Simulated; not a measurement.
## SbI3 bilayer, AB: dipole of the cell against applied field, fitted and tested on a withheld row

System: SbI3 bilayer, AB, 12 I and 4 Sb in the cell. Cell as run: a = 7.218, b = 7.218, c = 28.130 Å, angles 90.0, 90.0, 120.0°, 16 atoms. From the study “SbI3 bilayer (AB) in a perpendicular field”.

Method: plane-wave DFT, PBEsol-D3(BJ), built-in PAW; response to a field along the normal, atoms held. The program's warnings: xc potential rough in thin density. Semilocal functionals give gaps that are too small, and excitons are not included. Spin-orbit coupling is left out, which matters for the bands of elements this heavy.

Results; the value marked ? is withheld:

| applied field (V/Å) | dipole of the cell (e·Å) |
| --- | --- |
| -0.05 | -0.143 |
| 0 | 0.000 |
| 0.05 | 0.143 |
| 0.1 | 0.287 |
| 0.2 | 0.574 |
| 0.3 | ? |

Q: Choose a law, fit it, and give the withheld dipole of the cell (applied field = 0.3 V/Å).

**Law.** In a weak field the induced dipole is proportional to the field, so the points should lie on a straight line whose intercept is the permanent dipole. In symbols, p = c0 + c1 F, with dipole of the cell in e·Å.

**Fit.** Least squares on 5 rows: the means are 0.06 for F and 0.1722 for the value; the sums about the means are Sxx = 0.037 and Sxy = 0.10614. So c1 = Sxy/Sxx = 2.86865 and c0 = 0.1722 − c1 × 0.06 = 8.1081e-5.

```csv
applied field (V/Å),computed,fit,computed − fit
-0.05,-0.143,-0.1434,0.0004
0,0.000,0.0001,-0.0001
0.05,0.143,0.1435,-0.0005
0.1,0.287,0.2869,0.0001
0.2,0.574,0.5738,0.0002
```

The slope, 2.87 e Å²/V, is the response of the cell; times 14.40 eV Å it is a polarisability volume α of 41.3 Å³. Over the cell's area of 45.12 Å², 4πα/A = 11.5 Å, which in a slab model is d (1 − 1/ε).

**Prediction.** At applied field = 0.3 V/Å the law predicts 0.8607 e·Å. The computed value is 0.861 e·Å, within one unit of its last digit of the prediction. The row lies beyond the fitted rows, so this is an extrapolation. The miss is of the size of the rounding of the printed values.

Wall times in the study that this comes from, which may hold more runs than are used here (PBEsol-D3(BJ), SbI3, 16 atoms, k-mesh 12×12×1, cutoff 420 eV), all on 4 threads of Arm Neoverse V2, shared host:

| run | runs | wall time |
| --- | --- | --- |
| SCF, bands and DOS | 2 | 9.4 to 10 min each |
| SCF and bands | 4 | 9 to 9.4 min each |

[Logs are printed without paths, hosts, clocks, repeated set-up lines and the standing remarks that a program may print on its own settings, such as how far it seeks lower states.]

[Hosts, paths, dates, database ids (printed as entryN), source tags and the programs' standing remarks are cut or masked in the printed files.]

[Maps of the electrostatic potential energy from the program leave out the sawtooth potential of an applied field or a dipole correction, so their vacuum need not be flat; planar profiles and work functions include it.]
